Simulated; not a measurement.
# 1T-SnBr2 monolayer in a perpendicular field, part 2 of 3

What dipole does a perpendicular field induce in the 1T-SnBr2 monolayer, and does the gap follow? A positive field points along +c.

Plane-wave DFT, PBE-D3(BJ), built-in PAW (set soft_1); PAW set soft_1.

So far, gap on the k-mesh (eV): step 2 (relaxation) 2.27.

## Step 3: Single point, field 0

A sawtooth potential applies the field, turning back in the middle of the vacuum. With the dipole correction the typed value is the field outside the slab. The induced dipole is small, so the SCF threshold is tight.

The cell differs from the one that the last finished run ended in (c 37.027 → 21.397 Å).

The input, input.yaml:

```yaml
crystal:
  lattice:
    - [4.3002930644, 0.0, 0.0]
    - [-2.1501465322, 3.7241630375, 0.0]
    - [0.0, 0.0, 21.3971249682]
  atoms:
    - { symbol: Br, position: [0.6666666667, 0.3333333333, 0.4206172564] }
    - { symbol: Sn, position: [0.0, 0.0, 0.5] }
    - { symbol: Br, position: [0.3333333333, 0.6666666667, 0.5793827436] }
kpoints:
  mp_grid: { grid: [18, 18, 1] }
  band_path:
    path: [[0, 0, 0], [0.5, 0, 0], [0.33333333, 0.33333333, 0], [0, 0, 0]]
    npoints: 16
hamiltonian:
  xc: pbe
  dispersion: d3bj
  pseudopotentials: { kind: paw, paw: { folder: soft_1 } }
scf:
  occupations: { method: fermi_dirac, width: 0.02585 }
  convergence: { dr2_threshold: 1.0e-10 }
efield:
  axis: 3
  dipole_correction: true
  ramp_position: 0.97
  ramp_width: 0.06
  amplitude: 0
output:
  dos: { projected: true, e_range: [-6, 5] }
  write_potential: true
  write_density: true
  volumetric_format: npy
  elf: true
```

On the command line:

```console
$ dft run input.yaml --threads 2 --pin off --max-ram 3072MiB --backend cpu --events-out ev --progress --plain --runs-dir out
```

Numbers of over 12 decimals in the logs are rounded to 6 here.

The log of the run:

```text
[...]
Crystal: 3 atoms, lattice volume = 342.675 Å³
Basis set: ecut = 420 eV, 6665 PW (Γ)
Bands: 18, of which v1, the nominal top of the filled ones, is band 14 counted from 1 (13 counted from 0)
Symmetry: 6 space group operations
k-points: 37 of 324 (time reversal used)
[...]
SCF iter   1: F=—  HF=-11593.855960 eV  |F-HF|=—  |Δ(HF+E_count)|=         —  Δρ=1.14e-2  dr2=1.23e0  ethr=3.10e-3  p=-0.000 e·Å  D=-5.04e-15 V/Å  ΔV_dip=0.00 eV  dr2_dipole=2.33e-11  V_vac-E_F(+/−)=5.16/5.16 eV  ⟨swp⟩=8.1  Hψ=3975  notcnv=0
efield: sawtooth ramp at fractional position 0.9700 (set: `efield.ramp_position`, or a place that a band, a saddle search or an elastic batch's reference lends), width 0.0600; the density the first Hamiltonian is built on has a dipole p = -0.000 e·Å; the dipole correction subtracts the counter field D = -5.04e-15 V/Å, which shifts the + side's vacuum level by +0.00 eV against the − side's; the planar-averaged density in the ramp window peaks in size at 5.4e-7 e/Å³
[...]
SCF iter   2: F=—  HF=-11593.524311 eV  |F-HF|=—  |Δ(HF+E_count)|=   3.32e-1  Δρ=4.40e-3  dr2=7.79e-2  ethr=3.10e-3  p=-0.000 e·Å  D=-4.32e-7 V/Å  ΔV_dip=0.00 eV  dr2_dipole=2.16e-10  V_vac-E_F(+/−)=5.46/5.46 eV  ⟨swp⟩=3.3  Hψ=1439  notcnv=0
[...]
SCF iter  10: F=-11593.526805 eV  HF=-11593.526805 eV  |F-HF|=4.37e-11  |Δ(HF+E_count)|=   3.70e-9  Δρ=1.01e-7  dr2=4.13e-11  ethr=1.00e-12  p=0.000 e·Å  D=1.21e-7 V/Å  ΔV_dip=-0.00 eV  dr2_dipole=9.11e-13  V_vac-E_F(+/−)=5.29/5.29 eV  ⟨swp⟩=2.8  Hψ=2441  notcnv=0
SCF 1 converged in 10 iterations: F = -11593.526805 eV  dr2 = 4.13e-11
[...]
NSCF: frozen V_eff on 49 k-points
efield: sawtooth ramp at fractional position 0.9700 (kept from the solve that this one continues, or follows in the run), width 0.0600; the density the first Hamiltonian is built on has a dipole p = 0.000 e·Å; the dipole correction subtracts the counter field D = 1.21e-7 V/Å, which shifts the + side's vacuum level by -0.00 eV against the − side's; the planar-averaged density in the ramp window peaks in size at 5.1e-7 e/Å³
[...]
SCF converged after 10 iterations
Free energy (F): -11593.526805 eV
[...]
Internal energy: -11593.526805 eV  (E = F + TS)
E sigma→0 (E₀):  -11593.526805 eV
Fermi energy:    -2.331900 eV
Dipole field:    D = -0.000001 V/Å  (p = -0.000002 e·Å, saw-weighted, corrected)
Work function:   Φ+ = 5.2942 eV   Φ− = 5.2941 eV
Levels:          The Fermi level and band energies are counted from a zero that moves with the ramp; work functions are not
[...]
--- Band table (eV; the first three rows and the last of 37) ---
  k-point 0: bands = [... 10 lower, -5.0694, -4.9381, -4.9381, -3.9548, -1.2443, 0.2465, 0.2465, 2.4184]
  k-point 1: bands = [... 10 lower, -5.1233, -4.9851, -4.9138, -3.8768, -1.1458, 0.1891, 0.2734, 2.4785]
  k-point 2: bands = [... 10 lower, -5.1706, -5.1091, -4.8876, -3.7232, -0.9004, 0.0806, 0.3475, 2.6224]
  k-point 36: bands = [... 10 lower, -6.2736, -5.1194, -5.1194, -3.5156, 0.4293, 0.4293, 1.1176, 4.2401]
```

Run time: 19 s. Hardware: 2 threads of Arm Neoverse V1, shared host; peak memory 0.62 GiB.

The column dr2 measures how far the density is from self-consistency, as an energy; F and HF (Harris–Foulkes) agree once it is small.

This step gave:

- dipole along the normal: -1.63e-6 e·Å
- gap along the path: 2.271 eV
- smallest direct gap along the path: 2.711 eV
- ionisation energy, upper face: 6.478 eV
- electron affinity, upper face: 4.207 eV
- gap, the smaller of path and mesh: 2.271 eV

Running mean over a fixed 2.5 Å (it still follows the layers) of the planar mean; the ramp of the sawtooth is left out. The electron's electrostatic potential energy less the Fermi level by z:

```
z (Å)  electron's electrostatic potential energy less the Fermi level (eV)
  3.0                                                                 5.29
  3.5                                                                 5.29
  4.0                                                                 5.29
  4.5                                                                 5.29
  5.0                                                                 5.29
  5.5                                                                 5.29
  6.0                                                                 5.28
  6.5                                                                 5.20
  7.0                                                                 4.86
  7.5                                                                 3.54
  8.0                                                                 1.50
  8.5                                                               -0.185
  9.0                                                                -1.76
  9.5                                                                -3.20
 10.0                                                                -3.72
 10.5                                                                -3.26
 11.0                                                                -3.37
 11.5                                                                -3.70
 12.0                                                                -2.96
 12.5                                                                -1.42
 13.0                                                                0.117
 13.5                                                                 1.92
 14.0                                                                 3.90
 14.5                                                                 4.97
 15.0                                                                 5.23
 15.5                                                                 5.28
 16.0                                                                 5.29
 16.5                                                                 5.29
 17.0                                                                 5.29
 17.5                                                                 5.29
 18.0                                                                 5.29
```

The density of states has structure finer than the step of the table below, so its rows give means over 0.2 eV, whole bins alone (the curve runs from -6 to 3.07 eV). Peaks (eV: height): -3.55: 8.20, -2.75: 21.2, -2.64: 33.6, -1.23: 12.1, 2.79: 5.56.

The density of states by energy, zero at the Fermi level of the run, which the smearing sets inside the gap; means over each step:

```
energy (eV)  density of states (states/eV a cell)
       -4.8                                     0
       -4.6                                  1.93
       -4.4                                  3.17
       -4.2                                  2.49
       -4.0                                  2.46
       -3.8                                  3.49
       -3.6                                  5.92
       -3.4                                  4.11
       -3.2                                  2.58
       -3.0                                  2.67
       -2.8                                  11.2
       -2.6                                  10.1
       -2.4                                     0
       -2.2                                     0
       -2.0                                     0
       -1.8                                     0
       -1.6                                  1.09
       -1.4                                  3.39
       -1.2                                  5.10
       -1.0                                     0
       -0.8                                     0
       -0.6                                     0
       -0.4                                     0
       -0.2                                     0
        0.0                                     0
        0.2                                     0
        0.4                                     0
        0.6                                     0
        0.8                                     0
        1.0                               0.00318
        1.2                                 0.225
        1.4                                 0.310
        1.6                                 0.439
        1.8                                  1.37
        2.0                                  3.04
        2.2                                  1.70
        2.4                                  3.28
        2.6                                  3.33
        2.8                                  4.54
```

Projected DOS per atom over height of the atomic layer and energy from the Fermi level. Layers: Br Sn Br from below.

Ten even steps from '0' (0.00 states/eV) to '9' (3.29 states/eV), each cell a mean:
```
191
161
050
010
000
000
000
000
000
000
434
000
000
707
909
414
525
222
212
000
000
000
```
Columns: height of the atomic layer (Å) from 9 to 12.4; rows upwards: energy from the Fermi level (eV) from -5.96 to 3.04.

The electronic bands at the labelled points (eV, zero at the Fermi level of the run, which the smearing sets inside the gap):

```
  point  band 11  band 12  band 13  band 14  band 15  band 16  band 17  band 18
      Γ    -2.74    -2.61    -2.61    -1.62     1.09     2.58     2.58     4.75
halfway    -3.23    -2.75    -2.57    -1.26     1.82     2.75     2.94     5.29
      M    -3.54    -2.73    -2.66    -1.62     1.93     3.14     3.32     5.00
halfway    -3.66    -2.81    -2.71    -1.34     2.36     2.94     3.36     5.52
      K    -3.94    -2.79    -2.79    -1.18     2.76     2.76     3.45     6.57
halfway    -3.12    -2.84    -2.64    -1.19     2.33     2.39     3.07     5.59
      Γ    -2.74    -2.61    -2.61    -1.62     1.09     2.58     2.58     4.75
```

Valence density in the ca plane at fractional y = 0.000, with atoms of Sn within 0.2 Å of it. It is the smooth field of the valence electrons, not physical close to the nuclei.

Ten steps, logarithmic in the rise over the least value, from '0' (0 e/Å³) to '9' (11 e/Å³), each cell a mean:
```
00000000000000000000125899631000000000000000
00000000000000000000113566421000000000000000
00000000000000000001112232211100000000000000
00000000000000000011111111111111000000000000
00000000000000000112221100112221000000000000
00000000000000000112221100112221000000000000
00000000000000000012211111112211000000000000
00000000000000000001111122111110000000000000
00000000000000000000112344321000000000000000
00000000000000000000124788521000000000000000
00000000000000000000125899731000000000000000
```
Columns run along c (16.0 Å, from fractional 0.09 to 0.83 of the cell), rows up along a (4.3 Å). Atoms in or near the plane, at fractional coordinates: Sn at (0.50, 0.00).

ELF in the ca plane at fractional y = 0.000, with atoms of Sn within 0.2 Å of it. It is the smooth field of the valence electrons, not physical close to the nuclei.

Ten even steps from '0' (0.00) to '9' (0.76), each cell a mean:
```
00000000000000000000244100243100000000000000
00000000000000000000134323432100000000000000
00000000000000001233323444322333100000000000
00000000000000013577752222236776421000000000
00000000000000125799984101268998631000000000
00000000000000125799985101379998641000000000
00000000000000024689863111257987531000000000
00000000000000012455532333224554310000000000
00000000000000000111123444432111000000000000
00000000000000000000134211342100000000000000
00000000000000000000243000243100000000000000
```
Columns run along c (16.0 Å, from fractional 0.09 to 0.83 of the cell), rows up along a (4.3 Å). Atoms in or near the plane, at fractional coordinates: Sn at (0.50, 0.00).

Electrostatic potential energy in the ca plane at fractional y = 0.000, with atoms of Sn within 0.2 Å of it. With pseudopotentials it is smooth inside the atoms' cores, unlike the true potential.

Ten even steps from '0' (-21 eV) to '9' (3 eV), each cell a mean:
```
99999999999999999999850285027899999999999999
99999999999999999999872000057899999999999999
99999999999999999999886423578999999999999999
99999999999999999999888777888899999999999999
99999999999999999998888888888889999999999999
99999999999999999988888888888889999999999999
99999999999999999998888888888889999999999999
99999999999999999999887666788999999999999999
99999999999999999999875100368999999999999999
99999999999999999999860031037899999999999999
99999999999999999999750498016899999999999999
```
Columns run along c (16.0 Å, from fractional 0.09 to 0.83 of the cell; values clipped at the 3rd and 97th percentile), rows up along a (4.3 Å). Atoms in or near the plane, at fractional coordinates: Sn at (0.50, 0.00).

The gap is 2.27 eV, with the valence edge 6.48 eV and the conduction edge 4.21 eV under the upper vacuum level.

## Step 4: Single point, field 0.1 V/Å

input.yaml: that of step 3 with these lines changed.

```diff
@@ -24,7 +24,6 @@
   dipole_correction: true
-  ramp_position: 0.97
-  ramp_width: 0.06
-  amplitude: 0
+  ramp_position: 0.9486
+  ramp_width: 0.1028
+  amplitude: 0.1
 output:
-  dos: { projected: true, e_range: [-6, 5] }
   write_potential: true
@@ -32,2 +31 @@
   volumetric_format: npy
-  elf: true
```

The log of the run:

```text
[...]
Crystal: 3 atoms, lattice volume = 342.675 Å³
Basis set: ecut = 420 eV, 6665 PW (Γ)
Bands: 18, of which v1, the nominal top of the filled ones, is band 14 counted from 1 (13 counted from 0)
Symmetry: 6 space group operations
k-points: 37 of 324 (time reversal used)
[...]
--- Band table (eV; the first three rows and the last of 37) ---
  k-point 0: bands = [... 10 lower, -5.0721, -4.9362, -4.9362, -3.9549, -1.2447, 0.2461, 0.2461, 2.2297]
  k-point 1: bands = [... 10 lower, -5.1252, -4.9841, -4.9127, -3.8769, -1.1463, 0.1886, 0.2731, 2.2740]
  k-point 2: bands = [... 10 lower, -5.1717, -5.1081, -4.8871, -3.7234, -0.9009, 0.0799, 0.3471, 2.3855]
  k-point 36: bands = [... 10 lower, -6.2740, -5.1277, -5.1115, -3.5160, 0.4280, 0.4296, 1.1173, 4.2301]
[key lines of the parts left out:]
SCF converged after 11 iterations
Free energy (F): -11593.528962 eV
Fermi energy:    -2.332281 eV
Dipole field:    D = 0.022786 V/Å  (p = 0.043151 e·Å, saw-weighted, corrected)
```

Elapsed: 20 s, on 2 threads; peak memory 0.59 GiB.

The dipole is 0.0432 e·Å, and the gap 2.271 eV.

(Continued in part 3 of 3.)

[Logs are printed without paths, hosts, clocks, repeated set-up lines and the standing remarks that a program may print on its own settings, such as how far it seeks lower states.]

[Hosts, paths, dates, database ids (printed as entryN), source tags and the programs' standing remarks are cut or masked in the printed files.]

[Maps of the electrostatic potential energy from the program leave out the sawtooth potential of an applied field or a dipole correction, so their vacuum need not be flat; planar profiles and work functions include it.]

[The density of states shown here was stored with 400 of the rows of the run's finer table, so its peaks can read low, often by over a quarter, or be missed, and its means over a window can be off by a tenth or more.]
